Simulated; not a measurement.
# ZrPbO3 (model cell, started as cubic perovskite with Zr in the octahedra): from the cell to its phonons, part 3 of 3

How does ZrPbO3 (model cell, started as cubic perovskite with Zr in the octahedra) vibrate, and is this structure a minimum?

DFT PBEsol, scalar-relativistic, plane waves, PAW; PAW set soft_1.

So far. Step 5 (Tight relaxation, k-mesh 12×12×12): The forces vanish by symmetry and the pressure is 0.003 GPa, within the tolerances set. The cell now holds 14.20 Å³/atom. Step 6 (Modes at Γ): Before it was imposed, the acoustic sum rule was missed by 1.2e-4 eV/Å² and the charge sum rule by 0.0027 e. Small misses are needed for a sound result but don't prove that mesh and cutoff are converged. Against the first mesh the highest mode moved by +0.0 cm⁻¹. The relaxed cell has a = 4.141 Å (conventional setting).

**7. The dispersion**

Stability and thermal properties need the whole zone. Linear response on a 2×2×2 q mesh gives force constants as far as a supercell of that size would, and the tensors from the zone-centre run are typed in so that the long-range dipole term is interpolated apart.

input.yaml reads:

```yaml
crystal:
  lattice:
    - [4.1411122054, 0.0, 0.0]
    - [0.0, 4.1411122054, 0.0]
    - [0.0, 0.0, 4.1411122054]
  atoms:
    - { symbol: Pb, position: [0.0, 0.0, 0.0] }
    - { symbol: Zr, position: [0.5, 0.5, 0.5] }
    - { symbol: O, position: [0.5, 0.5, 0.0] }
    - { symbol: O, position: [0.5, 0.0, 0.5] }
    - { symbol: O, position: [0.0, 0.5, 0.5] }
kpoints:
  mp_grid: { grid: [12, 12, 12] }
hamiltonian:
  xc: pbesol
  pseudopotentials: { kind: paw, paw: { folder: soft_1 }, xc_functional: pbe }
scf:
  occupations: { method: fixed }
output:
  eigenvalues: true
phonons:
  method: dfpt
  qmesh: [2, 2, 2]
  temperatures: { t_max: 1000, t_step: 50 }
  qpath:
    path:
      - [[0.0, 0.0, 0.0], [0.0, 0.5, 0.0], [0.5, 0.5, 0.0], [0.0, 0.0, 0.0], [0.5, 0.5, 0.5], [0.0, 0.5, 0.0]]
      - [[0.5, 0.5, 0.5], [0.5, 0.5, 0.0]]
    npoints: 10
  non_analytic_term:
    high_frequency_dielectric_tensor: [[6.951, 0.0, 0.0], [0.0, 6.951, 0.0], [0.0, 0.0, 6.951]]
    born_effective_charges:
      - { species: Pb, tensor: [[3.9139, 0.0, 0.0], [0.0, 3.9139, 0.0], [0.0, 0.0, 3.9139]] }
      - { species: Zr, tensor: [[5.9277, 0.0, 0.0], [0.0, 5.9277, 0.0], [0.0, 0.0, 5.9277]] }
      - { species: O, tensor: [[-2.4705, 0.0, 0.0], [0.0, -2.4705, 0.0], [0.0, 0.0, -4.9006]] }
      - { species: O, tensor: [[-2.4705, 0.0, 0.0], [0.0, -4.9006, 0.0], [0.0, 0.0, -2.4705]] }
      - { species: O, tensor: [[-4.9006, 0.0, 0.0], [0.0, -2.4705, 0.0], [0.0, 0.0, -2.4705]] }
    source: "zone-centre run at this cell"
```

Run with:

```console
> dft run input.yaml --threads 8 --pin off --max-ram 16384MiB --backend cpu --events-out ev --progress --plain --runs-dir out
```

Numbers of over 12 decimals in the logs are rounded to 6 here.

What it wrote:

```text
[...]
Crystal: 5 atoms, lattice volume = 71.015 Å³
Basis set: ecut = 420 eV, 1357 PW (Γ), exchange–correlation on 60×60×60 points (8 copies of the dense FFT grid, shifted against one another)
Bands: 27, of which v1, the nominal top of the filled ones, is band 22 counted from 1 (21 counted from 0)
Symmetry: 48 space group operations
k-points: 84 of 1728
[...]
SCF iter   1: F=—  HF=-17574.414786 eV  |F-HF|=—  |Δ(HF+E_count)|=         —  Δρ=5.49e-2  dr2=3.89e0  ethr=3.10e-3  ⟨swp⟩=4.5  Hψ=8861  notcnv=0  defer=202
[...]
SCF iter  11: F=-17573.071731 eV  HF=-17573.071731 eV  |F-HF|=3.64e-12  |Δ(HF+E_count)|=  7.28e-12  Δρ=2.18e-8  dr2=1.84e-13  ethr=1.00e-12  ⟨swp⟩=11.3  Hψ=12652  notcnv=0
SCF 1 converged in 11 iterations: F = -17573.071731 eV  dr2 = 1.84e-13
[...]
NSCF: frozen V_eff on 84 k-points
[...]
DFPT response loops at q = (0, 0, 0) (fractional): preconditioner auto → none (the input reference at scf.mixing.eps_inf says where Resta's filter doesn't serve); β = 0.50; Broyden in place of MSR1
[...]
SCF converged after 11 iterations
Free energy (F): -17573.071731 eV
[...]
Internal energy: -17573.071731 eV  (E = F + TS)
E sigma→0 (E₀):  -17573.071731 eV
Fermi energy:    9.665048 eV
[...]
--- Band table (eV; the first three rows and the last of 84) ---
  k-point 0: bands = [... 18 lower, 8.6315, 9.2831, 9.2831, 9.2831, 13.3660, 13.3660, 13.3660, 16.1539, ... 1 higher]
  k-point 1: bands = [... 18 lower, 8.6141, 9.0764, 9.2672, 9.2672, 13.3690, 13.5115, 13.5115, 15.7179, ... 1 higher]
  k-point 2: bands = [... 18 lower, 8.5667, 8.6743, 9.2416, 9.2416, 13.3772, 13.8871, 13.8871, 14.8380, ... 1 higher]
  k-point 83: bands = [... 18 lower, 6.1212, 9.6395, 9.6395, 9.6395, 15.3551, 15.3551, 15.3551, 16.9524, ... 1 higher]
--- Phonons (Γ-DFPT): 4 representative perturbations + reference (Σ response iterations 13) ---
  ASR residual: 6.103e-5 → 0.000e0 eV/Å²; symmetrization residual: 2.808e-6 eV/Å²
  ASR residual per site (eV/Å²): 1.45e-6 6.10e-5 1.78e-5 1.78e-5 1.78e-5
[...]
--- Phonons (arbitrary-q DFPT): 4 irreducible q on the 2×2×2 mesh ---
  q = [0.0000, 0.0000, 0.0000] (star 1, of the zone-centre solve; hermiticity 3.60e-7, symmetrization 1.33e-12): -134.27 -134.27 -134.27 0.00 0.00 0.00 70.40 70.40 70.40 153.94 153.94 153.94 548.92 548.92 548.92
  q = [0.0000, 0.0000, -0.5000] (star 3, 9 solved perturbations in 2646 linear systems a pass and spin channel, the states on 343 of 1728 k-point pairs; hermiticity 1.98e-7, symmetrization 1.38e-13): -54.79 -54.79 53.57 53.57 90.47 129.55 139.42 139.42 194.84 194.84 206.18 379.12 543.69 543.69 748.35
[...]
sum rule: each row above includes the acoustic sum rule's correction from the zone centre's row sums; it moved no ω² by more than (0.55 cm⁻¹)²
  mesh force constants: q→R imaginary residual 1.23e-17; ASR residual 6.103e-5 → 0.000e0 eV/Å²; symmetrization residual 1.599e-14 eV/Å²
  interpolated dispersion: 63 rows × 15 modes
  density of states and harmonic sums: on the 16×16×16 q-mesh, interpolated from the force constants of a 2×2×2 supercell (with the dipole–dipole term of supplied tensors)
  largest difference from the sums on the solved wave vectors: F 1.69e-2 eV, S 2.55e-5 and C_V 6.27e-6 eV/K
  zero-point energy: 0.215768 eV/cell   skipped modes (ω ≤ 0): 616, of them read as no rigid motion or as one in doubt: 613 (3.728e0 modes/cell left out, lowest -182.42 cm⁻¹)   left out of the sums: 2.49e-1 of the cell's modes: C_V's classical limit lies that fraction below 3 k_B per atom; for a crystal, a wire or a layer, F and S can be off by more, and a phonons.interpolated_qmesh denser along its periods is the remedy for the sampling
```

It took 2.7 min on 8 threads of Arm Neoverse V2, shared host; peak memory 1.8 GiB.

Numbers from this step:

```
sum-rule residual before enforcement                    : 6.10e-5 eV/Å²
lowest frequency on the path                            : -182.4 cm⁻¹
highest frequency on the path or at a solved wavevector : 834.0 cm⁻¹
lowest mode on the q mesh (acoustic modes at Γ apart)   : -182.4 cm⁻¹
```

Frequencies (cm⁻¹) solved at each irreducible wavevector; negative means imaginary. Frequencies by wavevector, by row:

| q in reciprocal lattice units | star | mode 1 | mode 2 | mode 3 | mode 4 | mode 13 | mode 14 | mode 15 |
| --- | --- | --- | --- | --- | --- | --- | --- | --- |
| 0 0 0 | 1 | -134.3 | -134.3 | -134.3 | 0 | 548.9 | 548.9 | 548.9 |
| 0 0 -0.5 | 3 | -54.8 | -54.8 | 53.6 | 53.6 | 543.7 | 543.7 | 748.4 |
| 0 -0.5 -0.5 | 3 | -176.8 | -89.6 | -89.6 | -15.8 | 537.2 | 601.8 | 803.6 |
| -0.5 -0.5 -0.5 | 1 | -182.4 | -182.4 | -182.4 | -52 | 591.7 | 591.7 | 834 |

Interpolated from a 2×2×2 q mesh, rough between the solved points, with the LO-TO term (at Γ the limit along the path; where Γ stands inside the path, tables give the limit on arrival). The phonon branches at the labelled points (cm⁻¹):

| point | branch 1 | branch 2 | branch 3 | branch 4 | branch 12 | branch 13 | branch 14 | branch 15 |
| --- | --- | --- | --- | --- | --- | --- | --- | --- |
| Γ | -134 | -134 | 0 | 0 | 323 | 549 | 549 | 684 |
| halfway | -97 | -97 | 39 | 39 | 349 | 547 | 547 | 715 |
| X | -55 | -55 | 54 | 54 | 379 | 544 | 544 | 748 |
| halfway | -124 | -63 | -59 | -39 | 368 | 541 | 580 | 771 |
| M | -177 | -90 | -90 | -16 | 352 | 537 | 602 | 804 |
| halfway | -118 | -65 | -48 | 10 | 352 | 544 | 572 | 736 |
| Γ | -134 | -134 | 0 | 0 | 323 | 549 | 549 | 684 |
| halfway | -107 | -107 | -84 | -5 | 346 | 571 | 571 | 756 |
| R | -182 | -182 | -182 | -52 | 297 | 592 | 592 | 834 |
| halfway | -127 | -119 | -77 | -45 | 353 | 570 | 582 | 788 |
| X | -55 | -55 | 54 | 54 | 379 | 544 | 544 | 748 |
| jump to R | -182 | -182 | -182 | -52 | 297 | 592 | 592 | 834 |
| halfway | -180 | -126 | -126 | -36 | 325 | 571 | 597 | 814 |
| M | -177 | -90 | -90 | -16 | 352 | 537 | 602 | 804 |

The phonon density of states has structure finer than the step of the table below, so its rows give means over 50 cm⁻¹, whole bins alone (the curve runs from -185 to 835 cm⁻¹). Peaks (cm⁻¹: height): -85.0: 0.0340, -45.0: 0.0428, 115.0: 0.0246, 145.0: 0.0372, 215.0: 0.0343, 355.0: 0.0352, 545.0: 0.0514.

Tetrahedra on a 16×16×16 mesh, mean over bins of 10 cm-1. Interpolated from a 2×2×2 q mesh, rough between the solved points. Table of phonon density of states by wavenumber; means over each step:

| wavenumber (cm⁻¹) | phonon density of states (1/cm⁻¹/cell) |
| --- | --- |
| -150 | 0.0121 |
| -100 | 0.0263 |
| -50 | 0.0299 |
| 0 | 0.00867 |
| 50 | 0.0204 |
| 100 | 0.0222 |
| 150 | 0.0274 |
| 200 | 0.0298 |
| 250 | 0.0276 |
| 300 | 0.0155 |
| 350 | 0.0185 |
| 400 | 6.6e-4 |
| 450 | 0 |
| 500 | 0 |
| 550 | 0.0273 |
| 600 | 0.0127 |
| 650 | 1.3e-5 |
| 700 | 0.00245 |
| 750 | 0.00956 |
| 800 | 0.00773 |

The partial phonon density of states has structure finer than the step of the table below, so its rows give means over 25 cm⁻¹, whole bins alone (the curve runs from -190 to 867 cm⁻¹). Peaks (cm⁻¹: height): O -110.0: 0.0201, 215.6: 0.0191, 355.2: 0.0206, 547.9: 0.0394, 760.6: 0.0111; Pb -43.6: 0.0341, 49.5: 0.0109; Zr 162.4: 0.0151, 242.2: 0.0143, 355.2: 0.00712.

Phonopy on the run's constants, 13x13x13 mesh, Gaussian sigma 7.5 cm-1. Interpolated from a 2×2×2 q mesh, rough between the solved points. Partial phonon density of states against wavenumber; means over each step; values in 1/cm⁻¹/cell:

| wavenumber (cm⁻¹) | O | Pb | Zr |
| --- | --- | --- | --- |
| -175 | 0.00737 | 3.7e-5 | 0 |
| -150 | 0.0119 | 3.8e-4 | 7.5e-6 |
| -125 | 0.0139 | 0.00338 | 5.1e-5 |
| -100 | 0.0149 | 0.0102 | 7.3e-5 |
| -75 | 0.0110 | 0.0186 | 1.1e-4 |
| -50 | 0.00550 | 0.0286 | 2.1e-4 |
| -25 | 0.00228 | 0.0160 | 2.1e-4 |
| 0 | 9.5e-4 | 0.00332 | 1.4e-4 |
| 25 | 0.00378 | 0.00804 | 6.6e-4 |
| 50 | 0.00994 | 0.0104 | 0.00193 |
| 75 | 0.0131 | 0.00737 | 0.00294 |
| 100 | 0.0120 | 0.00341 | 0.00504 |
| 125 | 0.0143 | 0.00230 | 0.00998 |
| 150 | 0.0140 | 0.00155 | 0.0125 |
| 175 | 0.0127 | 0.00114 | 0.0123 |
| 200 | 0.0170 | 0.00108 | 0.0119 |
| 225 | 0.0168 | 9.5e-4 | 0.0131 |
| 250 | 0.0133 | 8.7e-4 | 0.0136 |
| 275 | 0.0109 | 9.1e-4 | 0.0118 |
| 300 | 0.00760 | 7.5e-4 | 0.00896 |
| 325 | 0.00540 | 2.0e-4 | 0.00262 |
| 350 | 0.0171 | 3.1e-4 | 0.00568 |
| 375 | 0.00639 | 9.0e-5 | 0.00338 |
| 400 | 1.1e-4 | 3.6e-7 | 8.7e-5 |
| 425 | 0 | 0 | 0 |
| 450 | 0 | 0 | 0 |
| 475 | 0 | 0 | 0 |
| 500 | 1.8e-6 | 0 | 0 |
| 525 | 0.00460 | 0 | 2.1e-4 |
| 550 | 0.0334 | 0 | 0.00124 |
| 575 | 0.0277 | 0 | 4.3e-4 |
| 600 | 0.0121 | 0 | 4.2e-5 |
| 625 | 2.3e-4 | 0 | 0 |
| 650 | 3.2e-7 | 0 | 0 |
| 675 | 2.6e-4 | 1.3e-6 | 2.7e-5 |
| 700 | 0.00238 | 1.3e-5 | 1.8e-4 |
| 725 | 0.00526 | 2.0e-5 | 2.2e-4 |
| 750 | 0.00993 | 2.0e-5 | 1.8e-4 |
| 775 | 0.0105 | 1.1e-5 | 1.2e-4 |
| 800 | 0.00827 | 1.3e-6 | 4.8e-5 |
| 825 | 0.00242 | 0 | 6.5e-6 |
| 850 | 1.1e-4 | 0 | 0 |

Symmetry leaves 4 wavevectors to solve. The lowest mode among them, the acoustic zeros apart, lies at q = (-0.5, -0.5, -0.5) and is imaginary, 182.4i cm⁻¹, so the energy falls along it.

**8. What came out**

- space group after relaxation (within 0.01 Å): Pm-3m
- volume per atom: 14.2 Å³
- gap on the k-mesh: 2.34 eV
- highest optical mode at the zone centre (no LO-TO term): 549 cm⁻¹
- top of the zone-centre spectrum with the field: 684 cm⁻¹
- lowest optical zone-centre mode: -134 cm⁻¹
- mean high-frequency dielectric constant: 6.95
- largest Born charge (third of the trace): 5.93 e
- lowest mode on the q mesh (acoustic modes at Γ apart): -182 cm⁻¹
- highest frequency on the path or at a solved wavevector: 834 cm⁻¹
- imaginary modes on the 2×2×2 q mesh: yes

**Reading.** Modes are clearly imaginary (beyond 10i cm⁻¹) at 4 of the 4 irreducible wavevectors, most at q = (-0.5, -0.5, -0.5) (182.4i cm⁻¹), so this structure is not a minimum of the energy. Without the field, the optical modes at Γ span -134 to 549 cm⁻¹ (negative means imaginary). The highest mode in this list at Γ, 548.9 cm⁻¹, is mostly motion of O (96 % of the kinetic energy). With the macroscopic field of the longitudinal modes the top of the zone-centre spectrum lies at 684 cm⁻¹, against 549 cm⁻¹ without it. Among the real modes, the strongest infrared line is at 549 cm⁻¹. The q mesh stands for a supercell only 8.3 Å across, so branches between the solved wavevectors are rough. Spin-orbit coupling is left out, which can matter for the heavy elements here. The PAW files were made for PBE and serve the other functionals too. The starting cell was built on a prototype and not taken from a measurement, so the phase need not exist. These are harmonic frequencies at zero temperature: anharmonic shifts, linewidths and thermal expansion are left out.

[Logs are printed without paths, hosts, clocks, repeated set-up lines and the standing remarks that a program may print on its own settings, such as how far it seeks lower states.]

[Hosts, paths, dates, database ids (printed as entryN), source tags and the programs' standing remarks are cut or masked in the printed files.]
